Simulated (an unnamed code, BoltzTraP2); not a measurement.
## Band extrema and thermoelectric coefficients of KScS2 (invented, CuAu-ordered zincblende type)

Aim: where do the bands of KScS2 (invented, CuAu-ordered zincblende type) have their extrema, how heavy are electrons and holes, and what Seebeck coefficient follows?

Main program and level: unnamed code; DFT PBE, scalar-relativistic, plane waves, PAW.

**1. The starting structure**

It takes space group P-4m2 (No. 115, tetragonal). Conventional cell: a = 4.679 Å, b = 4.679 Å, c = 6.616 Å, α = 90.00°, β = 90.00°, γ = 90.00°. Nearest to K lie 4 S at 2.87 Å. Nearest to Sc lie 4 S at 2.87 Å. Nearest to S lie 2 Sc at 2.87 Å and 2 K at 2.87 Å. Farther neighbours and most contacts between anions are not listed.

**2. A first look on a coarse mesh**

A coarse mesh with broad smearing shows cheaply whether there is a gap and how far the cell is from rest. The later settings follow from it.

Contents of input.yaml:

```yaml
crystal:
  lattice:
    - [4.67853, 0.0, 0.0]
    - [0.0, 4.67853, 0.0]
    - [0.0, 0.0, 6.61643]
  atoms:
    - { symbol: K, position: [0.0, 0.0, 0.0] }
    - { symbol: Sc, position: [0.5, 0.5, 0.5] }
    - { symbol: S, position: [0.0, 0.5, 0.25] }
    - { symbol: S, position: [0.5, 0.0, 0.75] }
kpoints:
  mp_grid: { grid: [4, 4, 4] }
hamiltonian:
  xc: pbe
scf:
  occupations: { method: gaussian, width: 0.1 }
output:
  forces: true
  stress: true
  eigenvalues: true
```

On the command line:

```bash
dft run input.yaml --threads 2 --pin off --max-ram 5120MiB --backend cpu --events-out ev --progress --plain --runs-dir out
```

Numbers of over 12 decimals in the logs are rounded to 6 here.

The log of the run:

```text
Engine: dft, x86_64-unknown-linux-gnu
Pseudopotentials: kind: paw
Pseudopotential: K, paw, valence charge 9, recommended cutoff 420 eV (normal), K.paw
Pseudopotential: Sc, paw, valence charge 11, recommended cutoff 420 eV (normal), Sc.paw
Pseudopotential: S, paw, valence charge 6, recommended cutoff 420 eV (normal), S.paw
Functional definition: PBE
  parameter kappa = 0.804
  parameter beta = 0.066725
  exchange = pbe_x(kappa = kappa, mu = beta*pi^2/3)
  correlation = pbe_c(beta = beta)
Crystal: 4 atoms, lattice volume = 144.825 Å³
Basis set: ecut = 420 eV, 2839 PW (Γ), exchange–correlation on 64×64×90 points (8 copies of the dense FFT grid, shifted against one another)
Bands: 20, of which v1, the nominal top of the filled ones, is band 16 counted from 1 (15 counted from 0)
Symmetry: 8 space group operations
Space group: P-4m2 (ITA 115), of the structure as read, at distance tolerance 5.3e-5 Å
k-points: 18 of 64 (time reversal used)
Non-local potential: K, projectors of the file, l = 0: 3, l = 1: 2, l = 2: 2
Non-local potential: Sc, projectors of the file, l = 0: 3, l = 1: 2, l = 2: 3, l = 3: 1
Non-local potential: S, projectors of the file, l = 0: 2, l = 1: 2, l = 2: 2
PAW form: soft (Blöchl's): semilocal exchange-correlation on the pseudo side does not see the compensation charge
PAW one-centre angular grid: K, 110 points (default); XC on 64 Gauss nodes
PAW one-centre angular grid: Sc, 590 points (default); XC on 64 Gauss nodes
PAW one-centre angular grid: S, 110 points (default); XC on 64 Gauss nodes
Initial density: superposition of atomic densities (neutral atoms: chi_scale 0, normalization atom), corrected by the library's trained network
Initial wavefunctions: pseudopotential atomic-orbital guess
Functional: x = pbe(κ = 0.804, μ = 0.219515), c = pbe(β = 0.066725)
SCF iter   1: F=—  HF=-5481.835664 eV  |F-HF|=—  |Δ(HF+E_count)|=         —  Δρ=1.54e-3  dr2=3.51e-3  ethr=1.77e-3  ⟨swp⟩=5.8  Hψ=1746  notcnv=0
preconditioner: auto → Resta (q_TF=auto, 2.121 Å⁻¹)  ε∞=4.6  [insulator: Δε(μ)=1.750 eV  Ē_g=7.626 eV  σ=0.100 eV  W_gap=1.00  n_scr=20 (ndim 8)  ℏωp=14.5 eV  f_vac=0.147  D(μ)=0.00/eV (n_scr^D=0)  ε∞_Penn≈4.6]
SCF iter   2: F=—  HF=-5481.836535 eV  |F-HF|=—  |Δ(HF+E_count)|=   8.71e-4  Δρ=8.07e-4  dr2=1.03e-3  ethr=1.10e-5  ⟨swp⟩=2.3  Hψ=577  notcnv=0
SCF iter   3: F=—  HF=-5481.837750 eV  |F-HF|=—  |Δ(HF+E_count)|=   1.21e-3  Δρ=5.34e-4  dr2=9.73e-4  ethr=3.20e-6  ⟨swp⟩=2.8  Hψ=628  notcnv=0
SCF iter   4: F=—  HF=-5481.837724 eV  |F-HF|=—  |Δ(HF+E_count)|=   2.56e-5  Δρ=1.48e-4  dr2=6.88e-5  ethr=3.04e-6  ⟨swp⟩=2.0  Hψ=444  notcnv=0
SCF iter   5: F=—  HF=-5481.837935 eV  |F-HF|=—  |Δ(HF+E_count)|=   2.11e-4  Δρ=4.74e-5  dr2=6.50e-6  ethr=2.15e-7  ⟨swp⟩=2.0  Hψ=472  notcnv=0
SCF iter   6: F=—  HF=-5481.837943 eV  |F-HF|=—  |Δ(HF+E_count)|=   8.85e-6  Δρ=1.09e-5  dr2=2.08e-7  ethr=2.03e-8  ⟨swp⟩=2.0  Hψ=472  notcnv=0
SCF iter   7: F=-5481.837944 eV  HF=-5481.837944 eV  |F-HF|=2.57e-8  |Δ(HF+E_count)|=   2.90e-7  Δρ=2.57e-6  dr2=1.97e-8  ethr=3.13e-10  ⟨swp⟩=5.2  Hψ=1502  notcnv=0
SCF 1 converged in 7 iterations: F = -5481.837944 eV  dr2 = 1.97e-8
  greatest PAW one-centre occupation: 0.998 electrons in one spin orbital (limit 2), on the Sc atom at site 1 (counted from 0), in its partial waves of l = 0
SCF converged after 7 iterations
Free energy (F): -5481.837944 eV
Harris-Foulkes:  -5481.837944 eV  (|F-HF|=2.57e-8)
Internal energy: -5481.837944 eV  (E = F + TS)
E sigma→0 (E₀):  -5481.837944 eV
Fermi energy:    2.560794 eV
--- Per-component energies (eV) ---
  E_band       = -396.464536
  E_kinetic    = 720.332586
  E_local      = -2177.166036  (includes V_loc(G=0)·N_el)
  E_nonlocal   = 149.809051
  E_hartree    = 764.529509
  E_xc         = -431.319818
  E_vxc        = -465.449714  (∫ρ·V_xc dr)
  E_paw        = -2936.640944  (= ΣΔE_a)
  E_vpaw       = -153.049332  (= ΣTr[D̂ρ^β])
  E_aug_tail   = 0.000011  (compensation charges beyond the density's cutoff)
  E_ewald      = -1571.382302
  E_smearing   = -0.000000  (= −TS)
  E_closure    = -0.000000  (closes the sum)
  Σ components = -5481.837944   (vs F -5481.837944, Δ=0.00e0)
--- Forces (eV/Å), atoms counted from 1 ---
  atom   1  K     -0.00000000     0.00000000     0.00000000
  atom   2  Sc    -0.00000000     0.00000000     0.00000000
  atom   3  S     -0.00000000     0.00000000     2.72971456
  atom   4  S      0.00000000    -0.00000000    -2.72971456
  max |Σ_I F_I| component: 2.97e-16 eV/Å
--- Stress (GPa, compression-positive) ---
       -5.370956       0.000000      -0.000000
        0.000000      -5.370956      -0.000000
       -0.000000      -0.000000      -4.443252
  P = ⅓ Tr σ = -5.0617 GPa (-50.617 kbar)
--- Band table (eV; the first three rows and the last of 18) ---
  k-point 0: bands = [... 12 lower, 0.5926, 0.9349, 1.4891, 1.4891, 3.5389, 3.6790, 4.0462, 4.5168]
  k-point 1: bands = [... 12 lower, 0.5928, 0.7599, 1.4794, 1.4794, 3.4939, 3.6806, 4.1375, 4.5411]
  k-point 2: bands = [... 12 lower, 0.5931, 0.5931, 1.4698, 1.4698, 3.4714, 3.6821, 4.2041, 4.5656]
  k-point 17: bands = [... 12 lower, 0.9210, 1.1144, 1.1144, 1.2164, 3.4642, 3.4642, 3.7244, 3.8439]
```

The job ended after 1.4 s (2 threads of Intel Xeon Platinum 8488C (Sapphire Rapids), shared host; peak memory 0.4 GiB).

A gap read on the k-mesh alone can miss the band edges.

This step gave:

```
free energy                         : -5481.8379 eV
pressure                            : -5.062 GPa
energy per atom                     : -1370.4595 eV
volume per atom                     : 36.21 Å³
VBM k                               : -0.5, -0.5, 0
CBM k                               : 0.25, 0.25, 0
gap on the ground-state mesh        : 1.749 eV
direct gap on the ground-state mesh : 1.803 eV
```

Force by atom:

| atom | x (eV/Å) | y (eV/Å) | z (eV/Å) | size |
| --- | --- | --- | --- | --- |
| K1 | 0.00 | 0.00 | 0.00 | 0.00 |
| Sc2 | 0.00 | 0.00 | 0.00 | 0.00 |
| S3 | 0.00 | 0.00 | 2.73 | 2.73 |
| S4 | 0.00 | 0.00 | -2.73 | 2.73 |

The cell starts stretched (-5.1 GPa), and the mesh shows a gap of 1.75 eV.

**3. Rough relaxation**

The start is far from rest, so a rough relaxation on the coarse mesh comes first.

Changes to input.yaml since step 2:

```diff
@@ -20 +20,6 @@
   eigenvalues: true
+relax:
+  adjacent_minimum: "off"
+  f_tol: 0.05
+  max_steps: 80
+  cell: { stress_tol: 0.5 }
```

The log of the run:

```text
[...]
Crystal: 4 atoms, lattice volume = 144.825 Å³
Basis set: ecut = 420 eV, 2839 PW (Γ), exchange–correlation on 64×64×90 points (8 copies of the dense FFT grid, shifted against one another)
Bands: 20, of which v1, the nominal top of the filled ones, is band 16 counted from 1 (15 counted from 0)
Symmetry: 8 space group operations
[...]
k-points: 18 of 64 (time reversal used)
[...]
SCF iter   1: F=—  HF=-5481.835664 eV  |F-HF|=—  |Δ(HF+E_count)|=         —  Δρ=1.54e-3  dr2=3.51e-3  ethr=1.77e-3  ⟨swp⟩=5.8  Hψ=1746  notcnv=0
[...]
SCF iter   7: F=-5481.837944 eV  HF=-5481.837944 eV  |F-HF|=2.57e-8  |Δ(HF+E_count)|=   2.90e-7  Δρ=2.57e-6  dr2=1.98e-8  ethr=3.13e-10  ⟨swp⟩=5.2  Hψ=1502  notcnv=0
SCF 1 converged in 7 iterations: F = -5481.837944 eV  dr2 = 1.98e-8
[...]
relax step   1: F+E_penalty+E_count = -5481.83794381 eV  Δ(F+E_penalty+E_count) = +0.000e0 eV  max|allowed force component| = 2.730e0 eV/Å  Δτ_max = 0.0000 Å  P = -5.062 GPa  Ω = 144.825 Å³  (7 SCF iters, dr2 threshold 1.00e-7 eV, accepted)
Crystal: 4 atoms, lattice volume = 139.523 Å³
Basis set: ecut = 420 eV, 2725 PW (Γ), exchange–correlation on 64×64×90 points (8 copies of the dense FFT grid, shifted against one another)
[...]
iter 1 solved again at ethr=3.22e-4 eV; its pass at ethr=3.10e-3 eV (dr2=1.03e-1 eV) is discarded
[...]
SCF iter   7: F=-5482.898485 eV  HF=-5482.898484 eV  |F-HF|=2.26e-7  |Δ(HF+E_count)|=   4.09e-6  Δρ=6.79e-6  dr2=1.34e-7  ethr=1.25e-9  ⟨swp⟩=6.0  Hψ=1552  notcnv=0
SCF 2 converged in 7 iterations: F = -5482.898485 eV  dr2 = 1.34e-7
relax step   2: F+E_penalty+E_count = -5482.89848452 eV  Δ(F+E_penalty+E_count) = -1.061e0 eV  max|allowed force component| = 1.850e0 eV/Å  Δτ_max = 0.1950 Å  P = -4.598 GPa  Ω = 139.523 Å³  energy of the carried Pulay correction = +1.752e-4 eV  (7 SCF iters, dr2 threshold 4.00e-7 eV, accepted)
Crystal: 4 atoms, lattice volume = 131.436 Å³
Basis set: ecut = 420 eV, 2573 PW (Γ), exchange–correlation on 64×64×90 points (8 copies of the dense FFT grid, shifted against one another)
[...]
SCF iter   7: F=-5483.650372 eV  HF=-5483.650371 eV  |F-HF|=1.61e-7  |Δ(HF+E_count)|=   4.21e-6  Δρ=4.48e-6  dr2=5.18e-8  ethr=1.25e-9  ⟨swp⟩=6.7  Hψ=1662  notcnv=0
SCF 3 converged in 7 iterations: F = -5483.650372 eV  dr2 = 5.18e-8
relax step   3: F+E_penalty+E_count = -5483.65037165 eV  Δ(F+E_penalty+E_count) = -7.519e-1 eV  max|allowed force component| = 7.309e-1 eV/Å  Δτ_max = 0.1949 Å  P = -2.450 GPa  Ω = 131.436 Å³  energy of the carried Pulay correction = +4.555e-4 eV  (7 SCF iters, dr2 threshold 4.00e-7 eV, accepted)
[...]
relax step   4: F+E_penalty+E_count = -5483.79327191 eV  Δ(F+E_penalty+E_count) = -1.429e-1 eV  max|allowed force component| = 8.128e-1 eV/Å  Δτ_max = 0.1575 Å  P = +2.240 GPa  Ω = 122.465 Å³  energy of the carried Pulay correction = +7.864e-4 eV  (7 SCF iters, dr2 threshold 4.00e-7 eV, accepted)
[...]
relax step   5: F+E_penalty+E_count = -5483.88038335 eV  Δ(F+E_penalty+E_count) = -8.711e-2 eV  max|allowed force component| = 8.096e-2 eV/Å  Δτ_max = 0.0749 Å  P = -0.164 GPa  Ω = 126.466 Å³  energy of the carried Pulay correction = +6.361e-4 eV  (6 SCF iters, dr2 threshold 4.00e-7 eV, accepted)
[...]
relax step   6: F+E_penalty+E_count = -5483.91333434 eV  Δ(F+E_penalty+E_count) = -3.295e-2 eV  max|allowed force component| = 3.266e-2 eV/Å  Δτ_max = 0.0176 Å  P = -0.247 GPa  Ω = 126.341 Å³  energy of the carried Pulay correction = +6.407e-4 eV  (5 SCF iters, dr2 threshold 4.00e-7 eV, accepted)
[...]
relax step   7: F+E_penalty+E_count = -5483.95058172 eV  Δ(F+E_penalty+E_count) = -3.725e-2 eV  max|allowed force component| = 5.241e-2 eV/Å  Δτ_max = 0.0339 Å  P = -0.188 GPa  Ω = 124.713 Å³  energy of the carried Pulay correction = +7.014e-4 eV  (6 SCF iters, dr2 threshold 4.00e-7 eV, accepted)
[...]
relax step   8: F+E_penalty+E_count = -5483.95135295 eV  Δ(F+E_penalty+E_count) = -7.712e-4 eV  max|allowed force component| = 4.564e-4 eV/Å  Δτ_max = 0.0030 Å  P = -0.014 GPa  Ω = 124.272 Å³  energy of the carried Pulay correction = +7.179e-4 eV  (5 SCF iters, dr2 threshold 1.72e-7 eV, accepted)
Basis set: ecut = 420 eV, 2409 PW (Γ), exchange–correlation on 60×60×100 points (8 copies of the dense FFT grid, shifted against one another)
[...]
SCF iter   4: F=-5483.951030 eV  HF=-5483.951030 eV  |F-HF|=2.58e-9  |Δ(HF+E_count)|=   6.36e-9  Δρ=1.63e-6  dr2=2.06e-9  ethr=1.25e-11  ⟨swp⟩=2.9  Hψ=1431  notcnv=0
SCF 9 converged in 4 iterations: F = -5483.951030 eV  dr2 = 2.06e-9
relax step   9: F+E_penalty+E_count = -5483.95102973 eV  Δ(F+E_penalty+E_count) = +3.232e-4 eV  max|allowed force component| = 5.412e-4 eV/Å  Δτ_max = 0.0000 Å  P = -0.011 GPa  Ω = 124.272 Å³  stress off target by 2.05e-2 GPa  SCF on the basis re-selected at this cell (its energy is not comparable with the rows above)  (4 SCF iters)
basis re-selected at this cell: Δ(F+E_penalty+E_count) = +3.232e-4 eV, ΔP = +0.003 GPa vs the last step (what re-selecting the basis moved, of the pressure what is left beyond the Pulay correction that the steps carried, after the strain that the cell walked since its last selection, with what the two solves' SCF thresholds leave and, on support functions, any second-order correction that the steps lacked; it is no measure of the basis error at this ecutwfc). The dense FFT grid was sized anew with the basis: this SCF ran on 30×30×50 points, the steps before it on 32×32×45, so part of this shift can come from that change (see relax.cell in the input reference). [rest of the remark cut]
SCF converged after 4 iterations
Free energy (F): -5483.951030 eV
[...]
Internal energy: -5483.951030 eV  (E = F + TS)
E sigma→0 (E₀):  -5483.951030 eV
Fermi energy:    4.131138 eV
[...]
--- Forces (eV/Å), atoms counted from 1 ---
  atom   1  K      0.00000000     0.00000000    -0.00000000
  atom   2  Sc    -0.00000000     0.00000000     0.00000000
  atom   3  S     -0.00000000     0.00000000    -0.00054124
  atom   4  S     -0.00000000     0.00000000     0.00054124
  max |Σ_I F_I| component: 1.52e-16 eV/Å
--- Stress (GPa, compression-positive) ---
       -0.020541      -0.000000      -0.000000
       -0.000000      -0.020541       0.000000
       -0.000000       0.000000       0.006694
  P = ⅓ Tr σ = -0.0115 GPa (-0.115 kbar)
--- Band table (eV; the first three rows and the last of 18) ---
  k-point 0: bands = [... 12 lower, 1.5140, 1.5969, 2.8222, 2.8222, 6.0345, 6.1193, 6.1930, 6.6804]
  k-point 1: bands = [... 12 lower, 1.5177, 1.5177, 2.8131, 2.8131, 5.9535, 6.1937, 6.2589, 7.0288]
  k-point 2: bands = [... 12 lower, 1.5214, 1.5214, 2.8040, 2.8040, 5.9101, 6.1944, 6.3929, 7.5119]
  k-point 17: bands = [... 12 lower, 1.3711, 2.1488, 2.1488, 2.3370, 5.4408, 5.4408, 6.2546, 6.2563]
--- Relaxed structure (8 steps of the walk, 8 accepted, 1 SCFs on fresh bases) ---
  F+E_penalty+E_count = -5483.95102973 eV   max|allowed force component| = 5.412e-4 eV/Å   (the final SCF, on the basis selected at the relaxed cell)
  cell:  # Å, volume = 124.2720 Å³
    - [4.121935, 0, -6.004174208271808e-17]
    - [0, 4.121935, 0]
    - [-8.491171020990746e-17, 0, 7.314268]
  atoms:
    - { symbol: K, position: [0, 0, -1.5731052630891334e-18] }
    - { symbol: Sc, position: [0.5, 0.5, 0.5] }
    - { symbol: S, position: [-2.5155427669876063e-18, 0.5, 0.314087] }
    - { symbol: S, position: [0.5, 0, 0.685913] }
```

Run time: 15 s. Hardware: 2 threads; peak memory 0.44 GiB.

Step by step:

| step | energy less that of the first step (eV) | largest force component (eV/Å) | pressure (GPa) | volume (Å³) |
| --- | --- | --- | --- | --- |
| 1 | 0.0000 | 2.7297 | -5.06 | 144.82 |
| 2 | -1.0605 | 1.8501 | -4.60 | 139.52 |
| 3 | -1.8124 | 0.7309 | -2.45 | 131.44 |
| 4 | -1.9553 | 0.8128 | 2.24 | 122.46 |
| 5 | -2.0424 | 0.0810 | -0.16 | 126.47 |
| 6 | -2.0754 | 0.0327 | -0.25 | 126.34 |
| 7 | -2.1126 | 0.0524 | -0.19 | 124.71 |
| 8 | -2.1134 | 0.0005 | -0.01 | 124.27 |
| 9* | -2.1131 | 0.0005 | -0.01 | 124.27 |

Relaxation steps marked * repeat the geometry before them on a plane-wave basis chosen anew for their cell, so energy and pressure can jump there.

Forces are held to the 8 operations that the run works with; a distortion that breaks them can't arise in this run.

| conventional cell, symmetrised | before | after | change |
| --- | --- | --- | --- |
| a (Å) | 4.679 | 4.122 | -11.9 % |
| b (Å) | 4.679 | 4.122 | -11.9 % |
| c (Å) | 6.616 | 7.314 | +10.5 % |
| volume (Å³/atom) | 36.21 | 31.07 | -14.2 % |

The atoms that moved most (Å, as changes of fractional coordinates times the final cell):

| atom | dx | dy | dz | length |
| --- | --- | --- | --- | --- |
| S3 | 0.000 | 0.000 | 0.469 | 0.469 |
| S4 | 0.000 | 0.000 | -0.469 | 0.469 |

Final coordinates:

```xyz
4
Lattice="4.1219 0.0000 0.0000 0.0000 4.1219 0.0000 0.0000 0.0000 7.3143" Properties=species:S:1:pos:R:3 pbc="T T T"
K     0.0000    0.0000    0.0000
Sc    2.0610    2.0610    3.6571
S     0.0000    2.0610    2.2973
S     2.0610    0.0000    5.0170
```

Numbers from this step:

```
free energy                         : -5483.9510 eV
pressure                            : -0.01146 GPa
energy per atom                     : -1370.9878 eV
volume per atom                     : 31.07 Å³
VBM k                               : 0, 0, 0
CBM k                               : -0.5, -0.5, -0.5
gap on the ground-state mesh        : 2.619 eV
direct gap on the ground-state mesh : 2.823 eV
```

The relaxation ends with a largest force component of 5.4e-4 eV/Å and a pressure of -0.01 GPa.

**4. Relaxation**

Band edges move by tens of meV for each per cent of volume, so cell and ions are relaxed before anything is read from the bands.

Contents of input.yaml:

```yaml
crystal:
  lattice:
    - [4.1219350788, 0.0, 0.0]
    - [0.0, 4.1219350788, 0.0]
    - [0.0, 0.0, 7.3142682879]
  atoms:
    - { symbol: K, position: [0.0, 0.0, 0.0] }
    - { symbol: Sc, position: [0.5, 0.5, 0.5] }
    - { symbol: S, position: [0.0, 0.5, 0.3140865899] }
    - { symbol: S, position: [0.5, 0.0, 0.6859134101] }
kpoints:
  mp_grid: { grid: [6, 6, 4] }
hamiltonian:
  xc: pbe
scf:
  occupations: { method: gaussian, width: 0.02 }
output:
  forces: true
  stress: true
  eigenvalues: true
relax:
  adjacent_minimum: "off"
  f_tol: 0.005
  max_steps: 80
  cell: { stress_tol: 0.05 }
```

The log of the run:

```text
[...]
Crystal: 4 atoms, lattice volume = 124.272 Å³
Basis set: ecut = 420 eV, 2409 PW (Γ), exchange–correlation on 60×60×100 points (8 copies of the dense FFT grid, shifted against one another)
Bands: 20, of which v1, the nominal top of the filled ones, is band 16 counted from 1 (15 counted from 0)
Symmetry: 8 space group operations
[...]
--- Relaxed structure (1 steps of the walk, 1 accepted, 1 SCFs on fresh bases) ---
[...]
cell:  # Å, volume = 124.2720 Å³
    - [4.1219350788, 0.0, 0.0]
    - [0.0, 4.1219350788, 0.0]
    - [0.0, 0.0, 7.3142682879]
  atoms:
    - { symbol: K, position: [0.0, 0.0, 0.0] }
    - { symbol: Sc, position: [0.5, 0.5, 0.500000] }
    - { symbol: S, position: [0.0, 0.5, 0.314087] }
    - { symbol: S, position: [0.5, 0.0, 0.685913] }
[key lines of the parts left out:]
SCF converged after 6 iterations
Free energy (F): -5483.952651 eV
Fermi energy:    4.130707 eV
P = ⅓ Tr σ = -0.0177 GPa (-0.177 kbar)
```

Run time: 4.7 s. Hardware: 2 threads; peak memory 0.44 GiB; 9.1 s of CPU time.

Little changed from the start: no atom moved by 0.005 Å and no cell edge by 0.1 %.

This step gave:

- free energy: -5483.9527 eV
- pressure: -0.01767 GPa
- energy per atom: -1370.9882 eV
- direct gap on the ground-state mesh: 2.824 eV

(Continued in part 2 of 3.)

[Launcher and loader lines and one remark on files are left out of these logs.]

[Logs are printed without paths, hosts, clocks, repeated set-up lines and the standing remarks that a program may print on its own settings, such as how far it seeks lower states.]

[Hosts, paths, dates, database ids (printed as entryN), source tags and the programs' standing remarks are cut or masked in the printed files.]
